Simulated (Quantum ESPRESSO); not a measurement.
# Carriers in Mg3PN (invented, antiperovskite type), part 3 of 6

Wanted: the gap, valleys, effective masses and constant-relaxation-time transport of Mg3PN (invented, antiperovskite type).

Quantum ESPRESSO 7.5; DFT LDA, scalar-relativistic, plane waves, PseudoDojo norm-conserving pseudopotentials.

So far, gap on the ground-state mesh (eV): step 2 (a first look on a coarse mesh) 1.27; step 3 (relaxing the structure) 1.69. The relaxed cell has a = 4.110 Å (conventional setting).

## Step 4: Ground state

The self-consistent density of the unstrained cell, on which its band runs build.

Input file scf.in:

```
 &control
    calculation='scf',
    prefix='x',
    outdir='./tmp',
    pseudo_dir='./pseudo',
    tprnfor=.true.,
    tstress=.true.,
 /
 &system
    ibrav=0,
    nat=5,
    ntyp=3,
    ecutwfc=84.0,
    occupations='fixed',
    nbnd=22,
 /
 &electrons
    conv_thr=1.0d-12,
    mixing_beta=0.7,
    electron_maxstep=100,
 /
ATOMIC_SPECIES
 P      30.9738  P.upf
 N      14.0070  N.upf
 Mg     24.3050  Mg.upf
CELL_PARAMETERS angstrom
     4.109549730    0.000000000    0.000000000
     0.000000000    4.109549730    0.000000000
     0.000000000    0.000000000    4.109549730
ATOMIC_POSITIONS crystal
 P      0.000000000   0.000000000   0.000000000
 N      0.500000000   0.500000000   0.500000000
 Mg     0.500000000   0.500000000   0.000000000
 Mg     0.500000000   0.000000000   0.500000000
 Mg     0.000000000   0.500000000   0.500000000
K_POINTS automatic
 6 6 6 0 0 0
```

On the command line:

```bash
> OMP_NUM_THREADS=1 mpirun -n 4 pw.x -nk 4 -in scf.in > scf.out
```

The program printed:

```text
[banner, memory and clock lines left out]
Program PWSCF v.7.5

     Message from routine setup:
     using ibrav=0 with symmetry is DISCOURAGED, use correct ibrav instead

     G-vector sticks info

     bravais-lattice index     =            0
     lattice parameter (alat)  =       7.7659  a.u.
     unit-cell volume          =     468.3595 (a.u.)^3
     number of atoms/cell      =            5
     number of atomic types    =            3
     number of electrons       =        40.00
     number of Kohn-Sham states=           22
     kinetic-energy cutoff     =      84.0000  Ry
     charge density cutoff     =     336.0000  Ry
     scf convergence threshold =      1.0E-12
     mixing beta               =       0.7000
     number of iterations used =            8  plain     mixing
     Exchange-correlation= SLA  PW   NOGX NOGC
                           (   1   4   0   0   0   0   0)

     celldm(1)=   7.765923  celldm(2)=   0.000000  celldm(3)=   0.000000
     celldm(4)=   0.000000  celldm(5)=   0.000000  celldm(6)=   0.000000

     crystal axes: (cart. coord. in units of alat)
               a(1) = (   1.000000   0.000000   0.000000 )
               a(2) = (   0.000000   1.000000   0.000000 )
               a(3) = (   0.000000   0.000000   1.000000 )

     reciprocal axes: (cart. coord. in units 2 pi/alat)
               b(1) = (  1.000000  0.000000  0.000000 )
               b(2) = (  0.000000  1.000000  0.000000 )
               b(3) = (  0.000000  0.000000  1.000000 )

     PseudoPot. # 1 for P  read from file:
     ./pseudo/P.upf
     Pseudo is Norm-conserving + core correction, Zval =  5.0
     Using radial grid of 1298 points,  6 beta functions with:
                l(1) =   0
                l(2) =   0
                l(3) =   1
                l(4) =   1
                l(5) =   2
                l(6) =   2

     PseudoPot. # 2 for N  read from file:
     ./pseudo/N.upf
     Pseudo is Norm-conserving + core correction, Zval =  5.0
     Using radial grid of 1058 points,  4 beta functions with:
                l(1) =   0
                l(2) =   0
                l(3) =   1
                l(4) =   1

     PseudoPot. # 3 for Mg read from file:
     ./pseudo/Mg.upf
     Pseudo is Norm-conserving, Zval = 10.0
     Using radial grid of 1510 points,  4 beta functions with:
                l(1) =   0
                l(2) =   0
                l(3) =   1
                l(4) =   1

     atomic species   valence    mass     pseudopotential
     P                 5.00    30.97380     P ( 1.00)
     N                 5.00    14.00700     N ( 1.00)
     Mg               10.00    24.30500     Mg( 1.00)

     48 Sym. Ops., with inversion, found

   Cartesian axes

     site n.     atom                  positions (alat units)
         1        P      tau(   1) = (   0.0000000   0.0000000   0.0000000  )
         2        N      tau(   2) = (   0.5000000   0.5000000   0.5000000  )
         3        Mg     tau(   3) = (   0.5000000   0.5000000   0.0000000  )
         4        Mg     tau(   4) = (   0.5000000   0.0000000   0.5000000  )
         5        Mg     tau(   5) = (   0.0000000   0.5000000   0.5000000  )

     number of k points=    20
                       cart. coord. in units 2pi/alat
        k(    1) = (   0.0000000   0.0000000   0.0000000), wk =   0.0092593
        k(    2) = (   0.0000000   0.0000000   0.1666667), wk =   0.0555556
        k(    3) = (   0.0000000   0.0000000   0.3333333), wk =   0.0555556
        k(    4) = (   0.0000000   0.0000000  -0.5000000), wk =   0.0277778
        k(    5) = (   0.0000000   0.1666667   0.1666667), wk =   0.1111111
        k(    6) = (   0.0000000   0.1666667   0.3333333), wk =   0.2222222
        k(    7) = (   0.0000000   0.1666667  -0.5000000), wk =   0.1111111
        k(    8) = (   0.0000000   0.3333333   0.3333333), wk =   0.1111111
        k(    9) = (   0.0000000   0.3333333  -0.5000000), wk =   0.1111111
        k(   10) = (   0.0000000  -0.5000000  -0.5000000), wk =   0.0277778
        k(   11) = (   0.1666667   0.1666667   0.1666667), wk =   0.0740741
        k(   12) = (   0.1666667   0.1666667   0.3333333), wk =   0.2222222
        k(   13) = (   0.1666667   0.1666667  -0.5000000), wk =   0.1111111
        k(   14) = (   0.1666667   0.3333333   0.3333333), wk =   0.2222222
        k(   15) = (   0.1666667   0.3333333  -0.5000000), wk =   0.2222222
        k(   16) = (   0.1666667  -0.5000000  -0.5000000), wk =   0.0555556
        k(   17) = (   0.3333333   0.3333333   0.3333333), wk =   0.0740741
        k(   18) = (   0.3333333   0.3333333  -0.5000000), wk =   0.1111111
        k(   19) = (   0.3333333  -0.5000000  -0.5000000), wk =   0.0555556
        k(   20) = (  -0.5000000  -0.5000000  -0.5000000), wk =   0.0092593

     Dense  grid:    48693 G-vectors     FFT dimensions: (  45,  45,  45)

     Initial potential from superposition of free atoms

     starting charge      39.9977, renormalised to      40.0000
     Starting wfcs are   23 randomized atomic wfcs

     per-process dynamical memory:    39.8 Mb

     Self-consistent Calculation

     iteration #  1     ecut=    84.00 Ry     beta= 0.70
     Davidson diagonalization with overlap
     ethr =  1.00E-02,  avg # of iterations =  4.0

     total energy              =    -390.03272645 Ry
     estimated scf accuracy    <       1.14740777 Ry

     iteration #  2     ecut=    84.00 Ry     beta= 0.70
     Davidson diagonalization with overlap
     ethr =  2.87E-03,  avg # of iterations =  4.0

     total energy              =    -390.08808792 Ry
     estimated scf accuracy    <       2.65834192 Ry

     iteration #  3     ecut=    84.00 Ry     beta= 0.70
     Davidson diagonalization with overlap
     ethr =  2.87E-03,  avg # of iterations =  3.4

     total energy              =    -390.61322727 Ry
     estimated scf accuracy    <       0.04915598 Ry

     iteration #  4     ecut=    84.00 Ry     beta= 0.70
     Davidson diagonalization with overlap
     ethr =  1.23E-04,  avg # of iterations =  2.1

     total energy              =    -390.61439636 Ry
     estimated scf accuracy    <       0.00861561 Ry

     iteration #  5     ecut=    84.00 Ry     beta= 0.70
     Davidson diagonalization with overlap
     ethr =  2.15E-05,  avg # of iterations =  4.0

     total energy              =    -390.61641510 Ry
     estimated scf accuracy    <       0.00335679 Ry

     iteration #  6     ecut=    84.00 Ry     beta= 0.70
     Davidson diagonalization with overlap
     ethr =  8.39E-06,  avg # of iterations =  2.9

     total energy              =    -390.61699334 Ry
     estimated scf accuracy    <       0.00001378 Ry

     iteration #  7     ecut=    84.00 Ry     beta= 0.70
     Davidson diagonalization with overlap
     ethr =  3.45E-08,  avg # of iterations =  5.5

     total energy              =    -390.61700323 Ry
     estimated scf accuracy    <       0.00000547 Ry

     iteration #  8     ecut=    84.00 Ry     beta= 0.70
     Davidson diagonalization with overlap
     ethr =  1.37E-08,  avg # of iterations =  2.9

     total energy              =    -390.61700457 Ry
     estimated scf accuracy    <       0.00000153 Ry

     iteration #  9     ecut=    84.00 Ry     beta= 0.70
     Davidson diagonalization with overlap
     ethr =  3.82E-09,  avg # of iterations =  2.9

     total energy              =    -390.61700496 Ry
     estimated scf accuracy    <       0.00000024 Ry

     iteration # 10     ecut=    84.00 Ry     beta= 0.70
     Davidson diagonalization with overlap
     ethr =  5.98E-10,  avg # of iterations =  2.0

     total energy              =    -390.61700496 Ry
     estimated scf accuracy    <       0.00000006 Ry

     iteration # 11     ecut=    84.00 Ry     beta= 0.70
     Davidson diagonalization with overlap
     ethr =  1.62E-10,  avg # of iterations =  2.0

     total energy              =    -390.61700496 Ry
     estimated scf accuracy    <       0.00000002 Ry

     iteration # 12     ecut=    84.00 Ry     beta= 0.70
     Davidson diagonalization with overlap
     ethr =  5.78E-11,  avg # of iterations =  2.2

     total energy              =    -390.61700496 Ry
     estimated scf accuracy    <          5.6E-09 Ry

     iteration # 13     ecut=    84.00 Ry     beta= 0.70
     Davidson diagonalization with overlap
     ethr =  1.39E-11,  avg # of iterations =  2.8

     total energy              =    -390.61700496 Ry
     estimated scf accuracy    <          2.4E-10 Ry

     iteration # 14     ecut=    84.00 Ry     beta= 0.70
     Davidson diagonalization with overlap
     ethr =  6.01E-13,  avg # of iterations =  3.6

     End of self-consistent calculation

          k = 0.0000 0.0000 0.0000 (  6043 PWs)   bands (ev):

   -66.0964 -66.0839 -66.0839 -33.5946 -33.5946 -33.5946 -33.5773 -33.5773
   -33.5773 -33.4364 -33.4364 -33.4364  -5.6994  -1.4175   4.5761   4.5761
     4.5761   8.1748   8.1748   8.1748   9.8687   9.8687

          k = 0.0000 0.0000 0.1667 (  6083 PWs)   bands (ev):

   -66.0956 -66.0846 -66.0839 -33.5931 -33.5930 -33.5930 -33.5780 -33.5780
   -33.5775 -33.4385 -33.4372 -33.4372  -5.6167  -1.4421   4.3396   4.6955
     4.6955   6.9975   7.9615   7.9615  10.0651  10.5751

          k = 0.0000 0.0000 0.3333 (  6110 PWs)   bands (ev):

   -66.0937 -66.0865 -66.0839 -33.5901 -33.5892 -33.5892 -33.5801 -33.5801
   -33.5779 -33.4429 -33.4389 -33.4389  -5.4371  -1.5241   4.1263   4.9913
     4.9913   5.5966   7.4699   7.4699  10.5670  11.6752

          k = 0.0000 0.0000-0.5000 (  6126 PWs)   bands (ev):

   -66.0922 -66.0880 -66.0839 -33.5885 -33.5861 -33.5861 -33.5823 -33.5823
   -33.5781 -33.4452 -33.4397 -33.4397  -5.3386  -1.5847   4.2966   4.8179
     5.1898   5.1898   7.1710   7.1710  10.9253  12.3147

          k = 0.0000 0.1667 0.1667 (  6084 PWs)   bands (ev):

   -66.0949 -66.0849 -66.0843 -33.5959 -33.5916 -33.5892 -33.5809 -33.5786
   -33.5740 -33.4474 -33.4381 -33.4309  -5.5396  -1.4299   3.9644   4.8047
     4.9495   6.2941   7.7053   7.8324  10.5108  11.6581

          k = 0.0000 0.1667 0.3333 (  6081 PWs)   bands (ev):

   -66.0931 -66.0866 -66.0844 -33.5969 -33.5881 -33.5861 -33.5829 -33.5803
   -33.5704 -33.4562 -33.4398 -33.4274  -5.3735  -1.4293   3.6283   4.8618
     5.0677   5.5872   7.3809   7.5029  11.0591  12.0724

          k = 0.0000 0.1667-0.5000 (  6114 PWs)   bands (ev):

   -66.0916 -66.0880 -66.0844 -33.5970 -33.5854 -33.5851 -33.5832 -33.5823
   -33.5688 -33.4598 -33.4406 -33.4264  -5.2835  -1.4447   3.6887   4.2535
     5.2358   5.8201   7.0837   7.2893  11.4093  12.4521

          k = 0.0000 0.3333 0.3333 (  6090 PWs)   bands (ev):

   -66.0915 -66.0870 -66.0856 -33.6037 -33.5854 -33.5842 -33.5836 -33.5810
   -33.5627 -33.4685 -33.4416 -33.4185  -5.2393  -1.2217   3.0600   3.8335
     5.2375   6.2122   7.3621   7.5528  10.8511  11.5926

          k = 0.0000 0.3333-0.5000 (  6098 PWs)   bands (ev):

[...]
5.3331   6.7157   7.1564   7.5649  10.8025  11.0648

          k = 0.0000-0.5000-0.5000 (  6088 PWs)   bands (ev):

[...]
5.3845   7.2442   7.2442   7.7309   9.9986  10.8070

          k = 0.1667 0.1667 0.1667 (  6112 PWs)   bands (ev):

[...]
5.2371   6.1951   7.4198   7.4198  11.8103  11.8103

          k = 0.1667 0.1667 0.3333 (  6080 PWs)   bands (ev):

[...]
4.5973   6.2103   6.7420   7.5148  12.0863  12.2117

          k = 0.1667 0.1667-0.5000 (  6140 PWs)   bands (ev):

[...]
4.8701   6.2772   6.2999   7.6619  11.8634  12.3266

          k = 0.1667 0.3333 0.3333 (  6091 PWs)   bands (ev):

[...]
4.5928   6.2919   6.9279   7.0871  11.4600  12.2309

          k = 0.1667 0.3333-0.5000 (  6088 PWs)   bands (ev):

[...]
4.8596   6.1641   6.6800   7.3628  10.9219  12.0522

          k = 0.1667-0.5000-0.5000 (  6064 PWs)   bands (ev):

[...]
4.9796   6.6658   6.7451   6.7451  10.6162  12.3671

          k = 0.3333 0.3333 0.3333 (  6055 PWs)   bands (ev):

   -66.0901 -66.0870 -66.0870 -33.6048 -33.6024 -33.6024 -33.5638 -33.5638
   -33.5616 -33.4943 -33.4191 -33.4191  -5.0743  -0.8648   3.6779   3.7716
     3.7716   5.9608   5.9608   6.8440  11.3711  12.6052

          k = 0.3333 0.3333-0.5000 (  6064 PWs)   bands (ev):

   -66.0891 -66.0880 -66.0870 -33.6067 -33.6054 -33.6031 -33.5631 -33.5605
   -33.5592 -33.5000 -33.4193 -33.4145  -5.0161  -0.7194   3.4126   3.5086
     4.3020   5.2318   6.1411   6.4673  11.4188  12.4273

          k = 0.3333-0.5000-0.5000 (  6064 PWs)   bands (ev):

   -66.0880 -66.0880 -66.0880 -33.6097 -33.6060 -33.6060 -33.5599 -33.5599
   -33.5564 -33.5059 -33.4172 -33.4115  -4.9627  -0.5580   3.4474   3.4474
     4.3263   5.3683   5.6744   5.6744  11.8390  12.4907

          k =-0.5000-0.5000-0.5000 (  6008 PWs)   bands (ev):

   -66.0880 -66.0880 -66.0880 -33.6097 -33.6097 -33.6097 -33.5564 -33.5564
   -33.5564 -33.5119 -33.4115 -33.4115  -4.9119  -0.4242   4.0459   4.0459
     4.0459   4.8516   4.8516   4.8516  12.5526  12.5526

     highest occupied, lowest unoccupied level (ev):     8.1748    9.8687

!    total energy              =    -390.61700496 Ry
     estimated scf accuracy    <          7.8E-13 Ry

     The total energy is the sum of the following terms:
     one-electron contribution =    -262.08916933 Ry
     hartree contribution      =     132.45788510 Ry
     xc contribution           =     -56.73441833 Ry
     ewald contribution        =    -204.25130240 Ry

     convergence has been achieved in  14 iterations

     Forces acting on atoms (cartesian axes, Ry/au):

     atom    1 type  1   force =     0.00000000    0.00000000    0.00000000
     atom    2 type  2   force =     0.00000000    0.00000000    0.00000000
     atom    3 type  3   force =     0.00000000    0.00000000    0.00000000
     atom    4 type  3   force =     0.00000000    0.00000000    0.00000000
     atom    5 type  3   force =     0.00000000    0.00000000    0.00000000

     Total force =     0.000000     Total SCF correction =     0.000000

     Computing stress (Cartesian axis) and pressure

          total   stress  (Ry/bohr**3)                   (kbar)     P=       -0.19
  -0.00000128   0.00000000   0.00000000           -0.19        0.00        0.00
   0.00000000  -0.00000128   0.00000000            0.00       -0.19        0.00
   0.00000000   0.00000000  -0.00000128            0.00        0.00       -0.19

     XML data file, charge density, pseudopotentials, collected wavefunctions
```

Elapsed: 14 s, on 4 MPI ranks of Arm Neoverse V1, shared host; peak memory 0.1 GiB; 57 s of CPU time.

At this level the gap is 1.69 eV on the k-mesh of the self-consistent run, which can miss the band edges.

[end of part 3 of 6]

[Launcher and loader lines and one remark on files are left out of these logs.]

[Logs are printed without paths, hosts, clocks, repeated set-up lines and the standing remarks that a program may print on its own settings, such as how far it seeks lower states.]

[Hosts, paths, dates, database ids (printed as entryN), source tags and the programs' standing remarks are cut or masked in the printed files.]
